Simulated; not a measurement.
Entries from a set of simulations; values are calculated unless marked as measured.

### LiZn4As3: relaxing a made-up structure

It takes space group P4/mmm (No. 123, tetragonal). The conventional cell has a = 4.105 Å, b = 4.105 Å, c = 9.800 Å, α = 90.00°, β = 90.00°, γ = 90.00°. As has 8 Zn at 2.66 Å nearest. As has 4 Zn at 2.52 Å nearest. Nearest to Zn lie 4 As at 2.52 to 2.66 Å. Nearest to Li lie 8 As at 3.39 Å. Farther neighbours are not listed.

```yaml
method: DFT, PBE, plane-wave PAW, files of the set soft_1, scalar-relativistic, no spin, cell and ions relaxed at zero pressure; PAW set soft_1 (and 1 further level or step)
program: unnamed code
settings_of_one_run: cutoff 420 eV, 7×7×3 k-mesh, Fermi-Dirac occupations, smearing width 0.05 eV, PAW set soft 1
cost: 2 runs, 32 s in all on 4 threads of AMD EPYC 7R13 (Zen 3), shared host (the runs of this entry)
space_group_relaxed: P4/mmm
conventional_cell: a = 4.105, b = 4.105, c = 9.800 Å; α = 90.0°, β = 90.0°, γ = 90.0°
volume_per_atom: 20.64 Å³ (guess 15.55)
```

LiZn4As3 relaxes to P4/mmm with a = 4.105, b = 4.105 and c = 9.800 Å. The guessed volume was 25 % too small.

**LiZn4As3, from a guessed structure to a relaxed one**

The structure is trigonal, space group R-3m (No. 166). The conventional cell has a = 4.158 Å, b = 4.158 Å, c = 31.332 Å, α = 90.00°, β = 90.00°, γ = 120.00°. As has 6 Zn at 2.64 Å nearest. Nearest to As lie 4 Zn at 2.47 to 2.48 Å and 3 Li at 2.91 Å. Nearest to Zn lie 4 As at 2.48 to 2.64 Å. Nearest to Zn lie 3 As at 2.47 Å. Li has 6 As at 2.91 Å nearest. Farther neighbours are not listed.

```yaml
method: DFT, PBE, plane-wave PAW, files of the set soft_1, scalar-relativistic, no spin, cell and ions relaxed at zero pressure; PAW set soft_1 (and 1 further level or step)
program: unnamed code
settings_of_one_run: cutoff 420 eV, 8×8×8 k-mesh, Fermi-Dirac occupations, smearing width 0.05 eV, PAW set soft 1
cost: 2 runs, 78 s in all on 4 threads of AMD EPYC 7R13 (Zen 3), shared host (the runs of this entry)
space_group_relaxed: R-3m
conventional_cell: a = 4.158, b = 4.158, c = 31.332 Å; α = 90.0°, β = 90.0°, γ = 120.0°
volume_per_atom: 19.55 Å³ (guess 15.71)
```

LiZn4As3 relaxes to R-3m with a = 4.158, b = 4.158 and c = 31.332 Å. The guessed volume was 20 % too small.

[Logs are printed without paths, hosts, clocks, repeated set-up lines and the standing remarks that a program may print on its own settings, such as how far it seeks lower states.]

[Hosts, paths, dates, database ids (printed as entryN), source tags and the programs' standing remarks are cut or masked in the printed files.]
